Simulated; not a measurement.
# From PBEsol to G0W0: Ba2SrTi3O9 (perovskite [001] superlattice) (P4mm), part 2 of 3

Wanted: the gap of Ba2SrTi3O9 (perovskite [001] superlattice) (P4mm) with a many-body correction, and the time that it takes.

PBEsol, then G0W0 on it, plane waves, PAW. Known limits of the many-body steps: finite bands, screening cutoff and k mesh; no spin-orbit coupling in G0W0.

So far. Step 2 (Relaxing the structure): The program's warnings for this run: band table not solved further. The relaxed cell has a = 3.935, c = 11.979 Å (conventional setting).

The structure was built from a prototype and need not be the compound's stable phase.

## (3) Bands along the symmetry lines

Level of this step: DFT, PBEsol, plane waves, PAW; PAW set soft_1.

Levels along a band path and on the mesh show where this functional puts the band edges.

input.yaml

```yaml
crystal:
  lattice:
    - [3.9349802706, 0.0, 0.0]
    - [0.0, 3.9349802706, 0.0]
    - [0.0, 0.0, 11.9786531724]
  atoms:
    - { symbol: Sr, position: [0.0, 0.0, 0.084275811] }
    - { symbol: O, position: [0.5, 0.5, 0.076645523] }
    - { symbol: Ti, position: [0.5, 0.5, 0.2485044074] }
    - { symbol: O, position: [0.5, 0.0, 0.2366435965] }
    - { symbol: O, position: [0.0, 0.5, 0.2366435965] }
    - { symbol: Ba, position: [0.0, 0.0, 0.4133352158] }
    - { symbol: O, position: [0.5, 0.5, 0.40474618] }
    - { symbol: Ti, position: [0.5, 0.5, 0.586817754] }
    - { symbol: O, position: [0.5, 0.0, 0.5765820441] }
    - { symbol: O, position: [0.0, 0.5, 0.5765820441] }
    - { symbol: Ba, position: [0.0, 0.0, 0.751359634] }
    - { symbol: O, position: [0.5, 0.5, 0.7421782604] }
    - { symbol: Ti, position: [0.5, 0.5, 0.9242476745] }
    - { symbol: O, position: [0.5, 0.0, 0.9159179191] }
    - { symbol: O, position: [0.0, 0.5, 0.9159179191] }
kpoints:
  mp_grid: { grid: [6, 6, 2] }
  band_path:
    path:
      - [[0.0, 0.0, 0.0], [0.0, 0.5, 0.0], [0.5, 0.5, 0.0], [0.0, 0.0, 0.0], [0.0, 0.0, 0.5], [0.0, 0.5, 0.5], [0.5, 0.5, 0.5], [0.0, 0.0, 0.5]]
      - [[0.0, 0.5, 0.0], [0.0, 0.5, 0.5]]
      - [[0.5, 0.5, 0.0], [0.5, 0.5, 0.5]]
    npoints: 10
hamiltonian:
  xc: pbesol
  pseudopotentials: { kind: paw, paw: { folder: soft_1 }, xc_functional: pbe }
scf:
  occupations: { method: fermi_dirac, width: 0.02 }
  n_extra_bands: 9
output:
  eigenvalues: true
  forces: true
  stress: true
  write_density: true
  write_potential: true
  elf: true
  volumetric_format: npy
```

Started as:

```bash
dft run input.yaml --threads 3 --pin off --max-ram 92160MiB --backend cuda --events-out ev --progress --plain --runs-dir out --devices 1 --max-vram 13GiB
```

Numbers of over 12 decimals in the logs are rounded to 6 here.

Output:

```text
[...]
GPUs: using 1 of 1 available (devices: 1).
[...]
GPU FFT provider: cuFFT
GPU libraries: cuBLAS 13.8.2, cuFFT 12.4.0, cuSOLVER 12.3.4
Crystal: 15 atoms, lattice volume = 185.478 Å³
Basis set: ecut = 420 eV, 3633 PW (Γ), exchange–correlation on 54×54×162 points (8 copies of the dense FFT grid, shifted against one another)
Bands: 69, of which v1, the nominal top of the filled ones, is band 60 counted from 1 (59 counted from 0)
Symmetry: 8 space group operations
[...]
k-points: 20 of 72
[...]
GPU buffer pool allocated for 59049 grid points (all kernels)
[...]
SCF iter   1: F=—  HF=-27713.897524 eV  |F-HF|=—  |Δ(HF+E_count)|=         —  Δρ=5.53e-2  dr2=6.93e0  ethr=3.10e-3  ⟨swp⟩=8.8  Hψ=5825  notcnv=0
[...]
SCF iter   9: F=-27712.531283 eV  HF=-27712.531283 eV  |F-HF|=1.56e-8  |Δ(HF+E_count)|=   3.08e-8  Δρ=4.27e-6  dr2=3.44e-8  ethr=8.33e-11  ⟨swp⟩=18.7  Hψ=12954  notcnv=0
SCF 1 converged in 9 iterations: F = -27712.531283 eV  dr2 = 3.44e-8
[...]
NSCF: frozen V_eff on 93 k-points
SCF converged after 9 iterations
Free energy (F): -27712.531283 eV
[...]
Internal energy: -27712.531283 eV  (E = F + TS)
E sigma→0 (E₀):  -27712.531283 eV
Fermi energy:    11.206526 eV
[...]
--- Forces (eV/Å), atoms counted from 1 ---
  atom   1  Sr     0.00000000     0.00000000     0.00054039
  atom   2  O     -0.00000000     0.00000000    -0.00346380
  atom   3  Ti     0.00000000     0.00000000     0.00529574
  atom   4  O      0.00000000     0.00000000    -0.00162907
  atom   5  O      0.00000000     0.00000000    -0.00162907
  atom   6  Ba    -0.00000000     0.00000000    -0.00058033
  atom   7  O      0.00000000     0.00000000    -0.00618674
  atom   8  Ti     0.00000000     0.00000000    -0.00511545
  atom   9  O     -0.00000000     0.00000000     0.00357025
  atom  10  O      0.00000000     0.00000000     0.00357025
  atom  11  Ba    -0.00000000     0.00000000     0.00010605
  atom  12  O     -0.00000000     0.00000000    -0.00191850
  atom  13  Ti    -0.00000000     0.00000000     0.00097532
  atom  14  O     -0.00000000     0.00000000     0.00324151
  atom  15  O      0.00000000     0.00000000     0.00324151
  max |Σ_I F_I| component: 1.81e-5 eV/Å
--- Stress (GPa, compression-positive) ---
       -0.033172       0.000000       0.000000
        0.000000      -0.033172       0.000000
        0.000000       0.000000      -0.012285
  P = ⅓ Tr σ = -0.0262 GPa (-0.262 kbar)
--- Band table (eV; the first three rows and the last of 20) ---
  k-point 0: bands = [... 56 lower, 9.6580, 9.8367, 9.8911, 9.8911, 12.1274, 12.2156, 12.2591, 12.4191, ... 5 higher]
  k-point 1: bands = [... 56 lower, 9.7776, 9.7776, 9.8327, 9.8327, 12.1548, 12.1681, 12.2792, 12.8420, ... 5 higher]
  k-point 2: bands = [... 56 lower, 9.4007, 9.4457, 9.6504, 9.7782, 12.4393, 12.6888, 12.7372, 12.7587, ... 5 higher]
  k-point 19: bands = [... 56 lower, 10.1259, 10.2194, 10.2285, 10.2768, 14.1845, 14.1845, 14.1949, 14.1949, ... 5 higher]
```

Elapsed: 18 s, on 1 × NVIDIA H100 80GB HBM3 (shared by 6 runs) with 3 threads of AMD EPYC 7R13 (Zen 3), shared host; peak memory 1.1 GiB.

The column dr2 measures how far the density is from self-consistency, as an energy; F and HF (Harris–Foulkes) agree once it is small.

Numbers from this step:

```
pressure             : -0.02621 GPa
filled bands         : 60
gap                  : 1.851 eV
valence top at       : A
conduction bottom at : Γ
least direct gap     : 2.236 eV
```

Over mesh and path the gap is 1.851 eV, from k = (0.500, 0.500, 0.500) to k = Γ. The least direct gap found is 2.236 eV, at k = Γ.

Electronic bands along the path, in eV, zero at the top of the highest nominally filled band:

```csv
point,band 57,band 58,band 59,band 60,band 61,band 62,band 63,band 64
Γ,-0.62,-0.44,-0.39,-0.39,1.85,1.94,1.98,2.14
halfway,-0.80,-0.73,-0.66,-0.62,2.20,2.88,2.89,2.91
X,-1.04,-0.89,-0.49,-0.34,2.27,3.33,3.48,3.70
halfway,-0.62,-0.56,-0.48,-0.34,2.95,3.68,3.76,3.77
M,-0.38,-0.07,-0.04,0.00,3.78,3.78,4.18,4.18
halfway,-0.80,-0.69,-0.64,-0.57,2.80,3.03,3.26,3.39
Γ,-0.62,-0.44,-0.39,-0.39,1.85,1.94,1.98,2.14
halfway,-0.56,-0.56,-0.41,-0.41,1.86,1.92,1.99,2.26
Z,-0.50,-0.50,-0.44,-0.44,1.88,1.89,2.00,2.57
halfway,-0.94,-0.80,-0.73,-0.67,2.59,2.62,2.90,2.92
R,-1.12,-1.02,-0.99,-0.21,2.65,2.68,3.71,3.73
halfway,-0.61,-0.59,-0.57,-0.17,3.19,3.21,3.84,3.85
A,-0.15,-0.06,-0.05,0.00,3.91,3.91,3.92,3.92
halfway,-0.79,-0.72,-0.63,-0.60,3.05,3.08,3.17,3.18
Z,-0.50,-0.50,-0.44,-0.44,1.88,1.89,2.00,2.57
jump to X,-1.04,-0.89,-0.49,-0.34,2.27,3.33,3.48,3.70
halfway,-1.10,-1.01,-0.69,-0.25,2.38,3.04,3.68,3.71
R,-1.12,-1.02,-0.99,-0.21,2.65,2.68,3.71,3.73
jump to M,-0.38,-0.07,-0.04,0.00,3.78,3.78,4.18,4.18
halfway,-0.23,-0.06,-0.04,0.00,3.82,3.82,4.05,4.05
A,-0.15,-0.06,-0.05,0.00,3.91,3.91,3.92,3.92
```

Valence density in the ca plane at fractional y = 0.000, with atoms of Sr and O and Ba within 0.2 Å of it. It is the smooth field of the valence electrons, not physical close to the nuclei.

Values in e/Å³, 6 rows by 16 columns, each cell a mean:
```
1.2 2.2 1.1 0.1 0.1 0.7 1.1 1.1 0.2 0.1 0.3 1.1 1.1 0.6 0.1 0.1
0.2 0.5 0.3 0.5 0.5 0.2 0.6 0.4 0.3 0.6 0.2 0.5 0.6 0.3 0.6 0.4
0.1 0.1 0.3 4.0 3.1 0.2 0.1 0.1 1.7 5.1 0.8 0.1 0.1 0.5 4.6 2.4
0.1 0.1 0.3 2.7 2.1 0.2 0.1 0.1 1.2 3.4 0.6 0.1 0.1 0.4 3.1 1.6
0.4 1.0 0.4 0.3 0.2 0.4 0.9 0.7 0.2 0.3 0.2 0.7 0.9 0.3 0.3 0.2
1.4 2.2 1.3 0.1 0.1 0.8 0.9 1.1 0.3 0.1 0.4 1.1 0.9 0.7 0.1 0.1
```
Columns run along c (12.0 Å), rows up along a (3.9 Å). Atoms in or near the plane, at fractional coordinates: Sr at (0.08, 0.00), O at (0.24, 0.50), Ba at (0.41, 0.00), O at (0.58, 0.50), Ba at (0.75, 0.00), O at (0.92, 0.50).

ELF in the ca plane at fractional y = 0.000, with atoms of Sr and O and Ba within 0.2 Å of it. It is the smooth field of the valence electrons, not physical close to the nuclei.

Ten even steps from '0' (0.01) to '9' (0.85), each cell a mean:
```
8954993000399205971001796028940001
4999951110169989940110389889710110
1477412564126998413663148996225652
1011027998511342148998312431269997
4000169869830000279779610000498689
5000169748840000288569720001597489
3000048989720110169999510110389898
0144214787314776226885125774137874
2799831232149999721331279999512320
7987982000289537961000598459830000
9931894000498003982001794007950002
```
Columns run along c (12.0 Å), rows up along a (3.9 Å). Atoms in or near the plane, at fractional coordinates: Sr at (0.08, 0.00), O at (0.24, 0.50), Ba at (0.41, 0.00), O at (0.58, 0.50), Ba at (0.75, 0.00), O at (0.92, 0.50).

## (4) G0W0 on the 6×6×2 mesh

G0W0 replaces the xc potential by a self-energy built once from the orbitals of the start. Levels are corrected in the window of bands that the input names, at points of the mesh.

This step: G0W0 on PBEsol, plane waves, PAW; PAW set soft_1.

input.yaml, the sections that differ from step 3:

```yaml
kpoints:
  mp_grid: { grid: [6, 6, 2] }
scf:
  occupations: { method: fixed }
gw:
  n_empty_bands: 624
  ecut_chi: 130.0
  qp_bands: [v4, c4]
  qp_kpoints: band_edges
  screening: { model: contour_deformation }
# crystal, hamiltonian: as in step 3
# output: removed
```

Output:

```text
GPUs: using 1 of 1 available (devices: 1).
[...]
GPU FFT provider: cuFFT
GPU libraries: cuBLAS 13.8.2, cuFFT 12.4.0, cuSOLVER 12.3.4
Crystal: 15 atoms, lattice volume = 185.478 Å³
Basis set: ecut = 420 eV, 3633 PW (Γ)
Bands: 75, of which v1, the nominal top of the filled ones, is band 60 counted from 1 (59 counted from 0)
Symmetry: 8 space group operations
[...]
k-points: 20 of 72
[...]
GPU buffer pool allocated for 59049 grid points (all kernels)
[...]
SCF iter   1: F=—  HF=-27713.904520 eV  |F-HF|=—  |Δ(HF+E_count)|=         —  Δρ=5.55e-2  dr2=6.96e0  ethr=3.10e-3  ⟨swp⟩=4.7  Hψ=5040  notcnv=0  defer=240
[...]
SCF iter  11: F=-27712.531684 eV  HF=-27712.531684 eV  |F-HF|=3.24e-8  |Δ(HF+E_count)|=   1.05e-7  Δρ=6.67e-6  dr2=8.17e-8  ethr=8.33e-11  ⟨swp⟩=13.8  Hψ=7300  notcnv=0
SCF 1 converged in 11 iterations: F = -27712.531684 eV  dr2 = 8.17e-8
[...]
the band table was solved once the SCF had ended and its energy, with any forces and stress, was formed, with the checks that follow a solve (6300 applications of the Hamiltonian). They found nothing against the state; the energy, forces and stress were not computed again (output.eigenvalues in the input reference)
[...]
G₀W₀ screening: q 1/20
[... further progress lines ...]
SCF converged after 11 iterations
Free energy (F): -27712.531684 eV
[...]
Internal energy: -27712.531684 eV  (E = F + TS)
E sigma→0 (E₀):  -27712.531684 eV
Fermi energy:    10.276804 eV
[...]
--- Band table (eV; the first three rows and the last of 20) ---
  k-point 0: bands = [... 56 lower, 9.6579, 9.8367, 9.8911, 9.8911, 12.1274, 12.2156, 12.2590, 12.4191, ... 11 higher]
  k-point 1: bands = [... 56 lower, 9.7775, 9.7775, 9.8327, 9.8327, 12.1548, 12.1680, 12.2792, 12.8419, ... 11 higher]
  k-point 2: bands = [... 56 lower, 9.4007, 9.4457, 9.6504, 9.7782, 12.4392, 12.6888, 12.7371, 12.7587, ... 11 higher]
  k-point 19: bands = [... 56 lower, 10.1260, 10.2195, 10.2286, 10.2768, 14.1846, 14.1846, 14.1948, 14.1948, ... 11 higher]
--- G₀W₀: contour deformation, 7 samples at zero and on the imaginary axis and 2 off it, 72 q-points, 624 empty bands' worth ---
  eigenvalues of the whole cell's RPA ε∞ on this k-mesh (on a slab, of 1 + 4πα/V) = 5.6706, 6.1798, 6.1798; static W/v taken at q = 0 is 0.166347
  bands read: the sum over 684 bands ends inside a degenerate multiplet in 2 slots, whose members it reads at an even weight; the widest, k=0: bands 684 to 685 (counted from 1) at 1/2 each
  gw.qp_kpoints: band_edges: 17 of 20 stored k-points solved, in 1 pass; an edge of the gap read off the rows below is read off those points alone
    valence top: of the k-points left out ik 8 came nearest to being solved in a further pass, in band 59 (counted from 1, as in the quasiparticle table): it holds the edge there only if its correction is more favourable than any solved in that band by at least 0.570 eV; those differ by 0.100 eV
    conduction bottom: of the k-points left out ik 3 came nearest to being solved in a further pass, in band 61 (counted from 1, as in the quasiparticle table): it holds the edge there only if its correction is more favourable than any solved in that band by at least 0.533 eV; those differ by 0.063 eV
    ik  band        ε_KS         Σx   Σc(E_QP)       V_xc       Z   E_QP_lin       E_QP  E_QP is
     0    57      9.6579   -25.7801     4.4648   -20.9354  0.7281     9.2753     9.2780  root
     0    58      9.8367   -26.0514     4.3686   -21.3384  0.7300     9.4902     9.4923  root
     0    59      9.8911   -25.6276     4.1987   -21.0958  0.7304     9.5561     9.5580  root
     0    60      9.8911   -25.6276     4.1987   -21.0958  0.7304     9.5561     9.5580  root
     0    61     12.1274   -12.6040    -6.3971   -20.2804  0.7433    13.4372    13.4067  root
     0    62     12.2156   -12.7824    -6.5288   -20.6177  0.7396    13.5552    13.5221  root
     0    63     12.2590   -12.8033    -6.5687   -20.6869  0.7389    13.6079    13.5739  root
     0    64     12.4191   -13.1738    -6.0115   -20.4420  0.7414    13.7054    13.6758  root
     1    57      9.7775   -25.7569     4.3395   -21.0579  0.7293     9.4157     9.4180  root
     1    58      9.7775   -25.7569     4.3395   -21.0579  0.7293     9.4157     9.4180  root
     1    59      9.8327   -25.6832     4.2989   -21.0405  0.7294     9.4867     9.4889  root
     1    60      9.8327   -25.6832     4.2989   -21.0405  0.7294     9.4867     9.4889  root
     1    61     12.1548   -12.6937    -6.4449   -20.4228  0.7415    13.4703    13.4390  root
     1    62     12.1680   -12.6318    -6.4439   -20.3705  0.7426    13.4946    13.4629  root
     1    63     12.2792   -12.8646    -6.6062   -20.7926  0.7377    13.6356    13.6010  root
     1    64     12.8419   -13.7349    -6.1437   -21.1555  0.7315    14.1528    14.1188  root
     2    57      9.4007   -25.2553     4.4928   -20.3784  0.7206     9.0134     9.0166  root
     2    58      9.4457   -25.2144     4.4856   -20.3410  0.7209     9.0546     9.0579  root
     2    59      9.6504   -25.2787     4.0077   -20.9542  0.7301     9.3318     9.3336  root
     2    60      9.7782   -25.9042     4.3692   -21.1847  0.7299     9.4257     9.4279  root
     2    61     12.4392   -13.2284    -6.0493   -20.5392  0.7406    13.7308    13.7007  root
     2    62     12.6888   -13.5857    -6.2901   -21.1347  0.7306    13.9809    13.9477  root
     2    63     12.7371   -13.6440    -6.3925   -21.3135  0.7289    14.0490    14.0142  root
     2    64     12.7587   -13.5381    -6.2234   -21.0453  0.7336    14.0762    14.0425  root
     4    57      9.3464   -25.3840     4.1695   -20.8614  0.7281     8.9909     8.9933  root
     4    58      9.4876   -25.8178     4.4551   -20.9901  0.7273     9.1124     9.1151  root
     4    59      9.7271   -25.3939     4.6636   -20.3318  0.7208     9.3254     9.3287  root
     4    60      9.8072   -25.4558     4.6642   -20.3823  0.7211     9.3944     9.3979  root
     4    61     12.5064   -13.2621    -6.2438   -20.7989  0.7375    13.8322    13.7994  root
     4    62     13.5652   -14.3365    -6.7576   -22.3997  0.7100    14.9178    14.8708  root
     4    63     13.5776   -14.4348    -6.7175   -22.4266  0.7077    14.8978    14.8519  root
     4    64     13.5949   -14.4061    -6.6116   -22.3156  0.7121    14.9380    14.8928  root
     5    57      9.1762   -25.2910     4.1676   -20.7625  0.7278     8.8127     8.8152  root
     5    58      9.3790   -25.1778     4.5159   -20.2686  0.7196     8.9823     8.9857  root
     5    59      9.4488   -25.2288     4.4835   -20.3627  0.7211     9.0632     9.0663  root
     5    60      9.8705   -25.4482     4.6795   -20.3668  0.7210     9.4654     9.4687  root
     5    61     12.8988   -13.7569    -6.3228   -21.3776  0.7285    14.2332    14.1966  root
     5    62     12.9300   -13.7328    -6.3565   -21.3840  0.7283    14.2610    14.2246  root
     5    63     13.5864   -14.4589    -6.7334   -22.4671  0.7071    14.9076    14.8613  root
     5    64     13.6096   -14.4411    -6.7432   -22.4685  0.7076    14.9405    14.8938  root
[...]
18    61     14.0607   -14.7606    -7.0639   -23.1416  0.6961    15.4340    15.3780  root
    18    62     14.0607   -14.7606    -7.0639   -23.1416  0.6961    15.4340    15.3780  root
    18    63     14.4568   -14.7109    -7.4239   -23.4478  0.6856    15.8339    15.7698  root
    18    64     14.4568   -14.7109    -7.4239   -23.4478  0.6856    15.8339    15.7698  root
    19    57     10.1260   -25.8041     4.6952   -20.7327  0.7225     9.7470     9.7497  root
    19    58     10.2195   -25.7667     4.7200   -20.6724  0.7211     9.8424     9.8451  root
    19    59     10.2286   -25.8203     4.7528   -20.7133  0.7203     9.8720     9.8745  root
    19    60     10.2768   -25.8891     4.7244   -20.7994  0.7213     9.9089     9.9115  root
    19    61     14.1846   -14.6768    -7.1918   -23.1790  0.6929    15.5536    15.4950  root
    19    62     14.1846   -14.6768    -7.1918   -23.1790  0.6929    15.5536    15.4950  root
    19    63     14.1948   -14.7635    -7.1494   -23.2350  0.6939    15.5760    15.5169  root
    19    64     14.1948   -14.7635    -7.1494   -23.2350  0.6939    15.5760    15.5169  root
```

Run time: 3.9 min. Hardware: 1 × NVIDIA H100 80GB HBM3 (shared by 6 runs) with 3 threads; peak memory 3.6 GiB; 6.8 min of CPU time.

Numbers from this step:

```
bands summed                                    : 684
RPA ε∞ on this mesh (eigenvalues)               : 5.671, 6.180, 6.180
plane waves in the screening matrix             : 627
q-points in the mesh                            : 72
G0W0 gap over the corrected points              : 3.495 eV
k of the valence top                            : -0.5, -0.5, -0.5
k of the conduction bottom                      : 0, 0, 0
starting gap on the mesh                        : 1.851 eV
Z at the valence top                            : 0.7213
Z at the conduction bottom                      : 0.7433
least direct G0W0 gap over the corrected points : 3.849 eV
```

Over 17 of 20 irreducible mesh points the G0W0 gap is 3.495 eV, from k = (-0.500, -0.500, -0.500) to k = Γ. The PBEsol gap of this run on the mesh is 1.851 eV. The two states that bound the G0W0 gap lie that far apart at the start, so the correction of the gap is 3.495 − 1.851 = +1.644 eV.

Labels follow the order of the start: v1 is the top filled band, c1 the lowest empty one; levels that stay degenerate share a row, the window can cut a multiplet, doubted levels are not marked in this list, bands outside the window were not corrected, and the list may be a part of the corrected levels. Levels before and after the correction, in eV, zero at the valence-band top of each column:

```csv
,conduction bottom,valence top
Kohn-Sham,1.85,0.00
G0W0,3.50,0.00
```

```csv
,level,occupation,energy (eV)
Kohn-Sham,Γ v3,2,-0.440
Kohn-Sham,Γ v2-v1,2,-0.386
Kohn-Sham,Γ c1,0,1.851
Kohn-Sham,Γ c2,0,1.939
Kohn-Sham,Γ c3,0,1.982
Kohn-Sham,(-0.5 -0.5 -0.5) v3,2,-0.057
Kohn-Sham,(-0.5 -0.5 -0.5) v2,2,-0.048
Kohn-Sham,(-0.5 -0.5 -0.5) v1,2,0.000
Kohn-Sham,(-0.5 -0.5 -0.5) c1-c2,0,3.908
Kohn-Sham,(-0.5 -0.5 -0.5) c3,0,3.918
G0W0,Γ v3,2,-0.419
G0W0,Γ v2-v1,2,-0.353
G0W0,Γ c1,0,3.495
G0W0,Γ c2,0,3.611
G0W0,Γ c3,0,3.662
G0W0,(-0.5 -0.5 -0.5) v3,2,-0.066
G0W0,(-0.5 -0.5 -0.5) v2,2,-0.037
G0W0,(-0.5 -0.5 -0.5) v1,2,0.000
G0W0,(-0.5 -0.5 -0.5) c1-c2,0,5.583
G0W0,(-0.5 -0.5 -0.5) c3,0,5.605
```

The parts of the quasiparticle energy for the two states that bound the G0W0 gap, in eV on the run's own scale (QP = start + Σx + Σc − Vxc, with Σc at the quasiparticle energy):

```csv
edge,k,band,start,Σx,Σc,Vxc,Z,QP
valence top,"(-0.500, -0.500, -0.500)",60,10.277,−25.889,4.724,−20.799,0.721,9.912
conduction bottom,Γ,61,12.127,−12.604,−6.397,−20.280,0.743,13.407
```

(Continued in part 3 of 3.)

[Paths, hosts, dates, memory and timing lines, banners, echoed tables and standing remarks are left out of the program output.]

[Logs are printed without paths, hosts, clocks, repeated set-up lines and the standing remarks that a program may print on its own settings, such as how far it seeks lower states.]

[Runs of the session that timed out or met a known fault of the program may be left out.]

[Cells called generated may have been cut or substituted from an entry of the Crystallography Open Database or the Materials Project.]

[Hosts, paths, dates, database ids (printed as entryN), source tags and the programs' standing remarks are cut or masked in the printed files.]

[Where an RPA ε∞ is given, it is that of the G0W0 mesh and is not shown converged in it. Names of k-points follow the symmetry that the program found, which can be lower than the space group named. Band edges on a path are those of the sampled points; other points can move an edge, and change direct to indirect where valleys lie close.]

[Hybrid gaps are those of their k-mesh and are not shown converged in it.]
